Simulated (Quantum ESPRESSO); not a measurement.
# The (110) face of zinc-blende GaP (10-atom slab): surface electronic structure, part 2 of 2

Wanted: the bands by layer, the work function or ionisation potential, and valence spectra of the (110) face of zinc-blende GaP (10-atom slab).

Quantum ESPRESSO 7.5; DFT, PBEsol, plane waves, ultrasoft GBRV pseudopotentials, scalar-relativistic.

So far, gap on the k-mesh (eV): step 3 (self-consistent run) 0.895.

**6. Bands by layer**

The bands are solved at chosen points on the fixed potential, and their plane-wave coefficients give each state's share by layer.

bands.in reads:

```
&control
  calculation = 'bands'
  prefix = 'pes'
  outdir = './tmp'
  pseudo_dir = './pp'
  verbosity = 'high'
/
&system
  ibrav = 0
  nat = 10
  ntyp = 2
  ecutwfc = 40.0
  ecutrho = 200.0
  occupations = 'smearing'
  nbnd = 74
  smearing = 'fd'
  degauss = 0.00147
/
&electrons
  conv_thr = 6e-08
  mixing_beta = 0.3
  electron_maxstep = 120
  mixing_mode = 'local-TF'
  diago_full_acc = .true.
/
ATOMIC_SPECIES
P 30.9738 p_pbesol_v1.5.uspp.F.UPF
Ga 69.7230 ga_pbesol_v1.4.uspp.F.UPF
CELL_PARAMETERS angstrom
 3.854438940 0.000000000 0.000000000
 0.000000000 5.451001510 0.000000000
 0.000000000 0.000000000 22.008877200
ATOMIC_POSITIONS crystal
P 0.500000000 0.271896750 0.682855520
Ga 0.000000000 0.065051740 0.654334170
Ga 0.500000000 0.491415070 0.589877930
P 0.000000000 0.740756080 0.586527230
Ga 0.000000000 0.000000000 0.500000000
P 0.500000000 0.250000000 0.500000000
Ga 0.500000000 0.491415070 0.410122070
P 0.000000000 0.740756080 0.413472770
Ga 0.000000000 0.065051740 0.345665830
P 0.500000000 0.271896750 0.317144480
K_POINTS crystal
48
 0.50000000 0.00000000 0.00000000 1
 0.46428571 0.00000000 0.00000000 1
 0.42857143 0.00000000 0.00000000 1
 0.39285714 0.00000000 0.00000000 1
 0.35714286 0.00000000 0.00000000 1
 0.32142857 0.00000000 0.00000000 1
 ! [... 40 more points ...]
 0.50000000 0.10000000 0.00000000 1
 0.50000000 0.05000000 0.00000000 1
```

Command:

```sh
$ OMP_NUM_THREADS=1 mpirun -n 4 pw.x -nk 4 -in bands.in > bands.out
```

Elapsed: 7.7 min, on 4 MPI ranks of Arm Neoverse V2, shared host; 31 min of CPU time.

A(k,E), total over k along the path and E. Zero: valence-band maximum.

Values in eV⁻¹, 12 rows by 16 columns, each cell a mean:
```
2.48 1.69 2.74 3.89 4.25 4.65 4.04 3.30 3.60 4.76 3.37 4.02 3.82 2.86 2.60 2.65
2.29 3.50 3.26 3.95 3.13 2.39 2.48 2.89 2.99 3.24 3.13 3.03 2.85 2.48 2.08 2.03
2.72 2.31 2.74 3.11 3.15 3.45 3.37 2.53 2.59 2.59 2.29 2.02 2.26 2.76 3.40 2.90
1.96 1.97 1.33 0.91 2.00 2.00 1.78 2.21 1.94 0.52 0.65 1.00 1.01 1.43 1.79 1.81
0.88 0.25 0.17 0.21 0.51 0.45 0.30 0.25 0.22 0.18 0.16 0.17 0.21 0.20 0.33 0.92
1.17 1.16 1.63 2.68 3.58 3.83 3.97 3.30 2.55 2.20 1.97 1.85 1.82 1.76 1.39 1.18
3.31 3.36 3.03 2.80 2.42 2.73 3.44 5.35 6.02 3.80 3.44 2.82 3.07 3.00 3.10 3.31
2.95 2.91 3.25 3.62 3.25 2.96 2.44 0.86 0.80 3.13 2.37 2.78 2.47 2.55 3.37 2.94
1.91 2.27 2.84 1.94 1.53 1.34 1.15 1.41 1.42 0.85 1.55 1.85 1.94 1.99 1.50 1.91
0.70 1.47 1.10 1.05 1.07 1.01 0.90 1.20 1.38 2.07 1.36 0.22 0.16 0.16 0.19 0.29
3.15 1.75 1.21 0.99 0.98 1.21 1.81 1.69 1.69 1.81 3.14 3.33 1.89 2.28 3.34 3.56
0.88 1.14 1.00 0.91 0.92 0.71 0.22 0.21 0.20 0.16 0.19 1.18 2.61 2.26 1.18 0.87
```
Columns: k along the path (Å⁻¹) from 0 to 2.78; rows upwards: E (eV) from -7.21 to 5.20.

A(k,E), top over k along the path and E. Zero: valence-band maximum.

Ten even steps from '0' (0.03 eV⁻¹) to '9' (2.85 eV⁻¹), each cell a mean:
```
232123555555433335445653234432
322345434433333356432233321133
333333344433345543223322222233
134445532112321134443333333211
421333444444344432223333334544
122132234444432343222100120121
223310002222223200000121123222
221000000000000000000000000122
000000000000000000000000000000
000001135543210001110000000000
222223443345776544333333333222
333433221112469975554433223333
554444445555433353123235554455
333223443322210015412431122223
111244432333211000342123344421
332332100111101110012322111123
002221111100112223100000000000
012101111110012222320000000000
221110000001100000133000000012
432111122222222222235632234655
222211111110000000000255554221
000000000000000000000001100000
```
Columns: k along the path (Å⁻¹) from 0 to 2.78; rows upwards: E (eV) from -7.21 to 5.20.

A(k,E), middle over k along the path and E. Zero: valence-band maximum.

Ten even steps from '_' (0.03 eV⁻¹) to '@' (2.17 eV⁻¹), each cell a mean:
```
::--..__..--========++++**++--==**%%****##@@@@%%++--====::::
--::::--==++++==++****++++++++++**##++------++##%%**::..--==
------==++++++##**++--::::--==++==--::----++====--==++------
..--++====++**==----::::--::....::==****==--::::::----::....
**==::====--------====--::::::----::....::--::----==++******
--==--..::....--::::--======------::......________..__..----
....::::________----::::::::--::__________..........::......
....__________________________________________________......
____________________________________________________________
__________....--++++==--::..________________________________
........::::--==----==++****++====--::::::::::::::::........
......::::----::::....::--**@@@@##**####==--::..............
====--==--==--::::----==++****##%%==::--====--==++==----====
##%%@@**++==----======--==::____::**--..::++==----++******##
++==::==++++****========::::....____++++::..--++**####%%****
----::--====::......::....__....::____::==++====--::....::--
____------::::::::::______........::..______________________
__......__..::::::::::____........::::..____________________
--..__....____________......______..::==::______________::--
==--::..............::==++++====++++++**##**==----==++**++==
----====--------------..________________..==++++++**++==----
____________________________________________..::::..________
```
Columns: k along the path (Å⁻¹) from 0 to 2.78; rows upwards: E (eV) from -7.21 to 5.20.

Peaks of A(k,E) at the labelled points: for each region the eleven nearest the zero at most, each over 6 % of that point's highest, and the highest may be left out; weight and spread sum the levels within three half widths or 0.3 eV, so near peaks share levels. Peaks of the spectral function, the first 40 of 132 rows:

| point | weight on | E (eV) | A (1/eV) | weight near the peak | rms spread of levels (eV) |
| --- | --- | --- | --- | --- | --- |
| X | total | -3.34 | 4.022 | 2 | 0.119 |
| X | total | -2.96 | 3.831 | 1 | 0 |
| X | total | -2.48 | 5.543 | 2 | 0.05 |
| X | total | -1.82 | 6.312 | 3 | 0.099 |
| X | total | -1.12 | 3.657 | 1 | 0 |
| X | total | -0.68 | 3.498 | 1 | 0 |
| X | total | 0.9 | 3.381 | 1 | 0 |
| X | total | 1.46 | 3.553 | 1 | 0 |
| X | total | 1.9 | 3.592 | 1 | 0 |
| X | total | 2.64 | 5.054 | 3 | 0.153 |
| X | total | 2.88 | 4.09 | 2 | 0.119 |
| X | top | -2.96 | 0.633 | 0.13 | 0 |
| X | top | -2.46 | 1.445 | 0.505 | 0.05 |
| X | top | -1.82 | 2.569 | 1.152 | 0.093 |
| X | top | -1.12 | 1.719 | 0.484 | 0 |
| X | top | -0.68 | 1.484 | 0.425 | 0 |
| X | top | 0.9 | 1.305 | 0.386 | 0 |
| X | top | 1.46 | 1.593 | 0.463 | 0 |
| X | top | 1.9 | 1.04 | 0.278 | 0 |
| X | top | 2.54 | 1.438 | 0.543 | 0.066 |
| X | top | 2.62 | 1.401 | 0.971 | 0.162 |
| X | top | 2.88 | 1.615 | 0.667 | 0.114 |
| X | middle | -3.34 | 0.925 | 0.496 | 0.113 |
| X | middle | -2.96 | 2.565 | 0.74 | 0 |
| X | middle | -2.5 | 2.71 | 0.989 | 0.05 |
| X | middle | -1.86 | 1.195 | 0.696 | 0.109 |
| X | middle | -1.66 | 1.511 | 0.696 | 0.109 |
| X | middle | -1.12 | 0.219 | 0.031 | 0 |
| X | middle | -0.68 | 0.53 | 0.15 | 0 |
| X | middle | 0.9 | 0.77 | 0.229 | 0 |
| X | middle | 1.46 | 0.366 | 0.074 | 0 |
| X | middle | 1.9 | 1.511 | 0.444 | 0 |
| X | middle | 2.64 | 2.265 | 1.058 | 0.118 |
| Γ | total | -2.76 | 3.978 | 2 | 0.146 |
| Γ | total | -2.48 | 4.18 | 3 | 0.235 |
| Γ | total | -2.2 | 4.276 | 2 | 0.142 |
| Γ | total | -1.86 | 6.282 | 2 | 0.033 |
| Γ | total | -1.02 | 3.623 | 1 | 0 |
| Γ | total | -0.36 | 7.701 | 3 | 0.065 |
| Γ | total | -0.02 | 3.959 | 2 | 0.156 |

States with weight above 0.08 nearest the zero at X of the zone, within the window kept, -6.8 to 5.3 eV (levels that the program groups as degenerate share a row):

| E (eV) | weight, total | weight, top | weight, middle |
| --- | --- | --- | --- |
| -2.52 | 1.00 | 0.23 | 0.55 |
| -2.42 | 1.00 | 0.28 | 0.44 |
| -1.89 | 1.00 | 0.39 | 0.21 |
| -1.80 | 1.00 | 0.45 | 0.10 |
| -1.65 | 1.00 | 0.31 | 0.39 |
| -1.11 | 1.00 | 0.48 | 0.03 |
| -0.67 | 1.00 | 0.42 | 0.15 |
| 0.90 | 1.00 | 0.39 | 0.23 |
| 1.46 | 1.00 | 0.46 | 0.07 |
| 1.91 | 1.00 | 0.28 | 0.44 |

States with weight above 0.08 nearest the zero at Γ of the zone, within the window kept, -6.8 to 5.3 eV (levels that the program groups as degenerate share a row):

| E (eV) | weight, total | weight, top | weight, middle |
| --- | --- | --- | --- |
| -1.89 | 1.00 | 0.45 | 0.10 |
| -1.82 | 1.00 | 0.40 | 0.20 |
| -1.01 | 1.00 | 0.32 | 0.37 |
| -0.47 | 1.00 | 0.36 | 0.28 |
| -0.36 | 1.00 | 0.36 | 0.28 |
| -0.31 | 1.00 | 0.45 | 0.11 |
| 0.00 | 1.00 | 0.31 | 0.38 |
| 1.64 | 1.00 | 0.30 | 0.39 |
| 1.85 | 1.00 | 0.39 | 0.23 |
| 2.13 | 1.00 | 0.46 | 0.07 |

States with weight above 0.08 nearest the zero at Y of the zone, within the window kept, -6.8 to 5.3 eV (levels that the program groups as degenerate share a row):

| E (eV) | weight, total | weight, top | weight, middle |
| --- | --- | --- | --- |
| -1.55 | 1.00 | 0.22 | 0.56 |
| -1.47 | 1.00 | 0.31 | 0.38 |
| -1.45 | 1.00 | 0.30 | 0.39 |
| -1.24 | 1.00 | 0.43 | 0.14 |
| -1.18 | 1.00 | 0.38 | 0.23 |
| -1.09 | 1.00 | 0.47 | 0.06 |
| -0.94 | 1.00 | 0.36 | 0.29 |
| -0.74 | 1.00 | 0.43 | 0.15 |
| -0.73 | 1.00 | 0.33 | 0.34 |
| 1.68 | 1.00 | 0.37 | 0.25 |

States with weight above 0.08 nearest the zero at S of the zone, within the window kept, -6.8 to 5.3 eV (levels that the program groups as degenerate share a row):

| E (eV) | weight, total | weight, top | weight, middle |
| --- | --- | --- | --- |
| -2.68 | 1.00 | 0.25 | 0.50 |
| -2.02 | 1.00 | 0.34 | 0.32 |
| -1.83 | 1.00 | 0.33 | 0.34 |
| -1.73 | 1.00 | 0.45 | 0.10 |
| -1.41 | 1.00 | 0.44 | 0.12 |
| -0.71 | 1.00 | 0.37 | 0.26 |
| -0.52 | 1.00 | 0.40 | 0.21 |
| 1.38 | 1.00 | 0.40 | 0.21 |
| 2.52 | 1.00 | 0.44 | 0.11 |
| 2.76 | 1.00 | 0.33 | 0.34 |

**7. Results**

- ionisation potential: 5.38 eV
- electron affinity (Kohn–Sham): 4.49 eV
- states held at the top: -1.11 eV at X (48 % on each face)

What this shows: The valence top of the (110) face of zinc-blende GaP (10-atom slab) lies 5.38 eV below the vacuum and the lowest empty level 4.49 eV. The gap on the path is indirect, from Γ to X. 1 level of weight over 0.3 between −3.0 and 3.0 eV at the labelled points keeps to the outer layers (over 36 % in the top region, under 6 % in the middle), as surface states do (in so thin a slab a quantum-well level with a node in the middle can look the same); it lies at -1.11 eV (X). At 21.2 eV the valence spectrum has its highest listed peaks within 10.8 eV at 0.5 eV (P 3p), 1.7 eV (P 3p), 2.7 eV (P 3p) and 6.0 eV (P 3p). At 1486.7 eV the valence spectrum has its highest listed peaks within 13 eV at 0.6 eV (P 3p), 1.7 eV (mixed, P 3p leading), 2.8 eV (mixed, P 3p leading), 6.0 eV (Ga 4s) and 10.0 eV (P 3s), and the deeper Ga 3d line at 14.4 eV is higher still (without the spin–orbit splitting that a measurement shows). The shell named is the one with most of the intensity, cross sections included, not always the one with most states there. In the main run, from 1486.7 eV towards hard X-rays the Ga 4s share grows by 29 points, as its cross section falls more slowly with photon energy than those of the shells it gains on. Semilocal functionals put filled localised shells such as Ga 3d too near the top of the filled states. The slab's own atoms span 8.0 Å, so bulk bands appear as a few quantum-well levels, and states of the two faces can mix. The affinity uses the Kohn–Sham gap, which is too small, so the true affinity is lower and the true ionisation potential usually higher.

[Logs are printed without paths, hosts, clocks, repeated set-up lines and the standing remarks that a program may print on its own settings, such as how far it seeks lower states.]

[Hosts, paths, dates, database ids (printed as entryN), source tags and the programs' standing remarks are cut or masked in the printed files.]

[Maps of the electrostatic potential energy from the unnamed code leave out the sawtooth potential of an applied field or a dipole correction, so their vacuum need not be flat; work functions include it.]
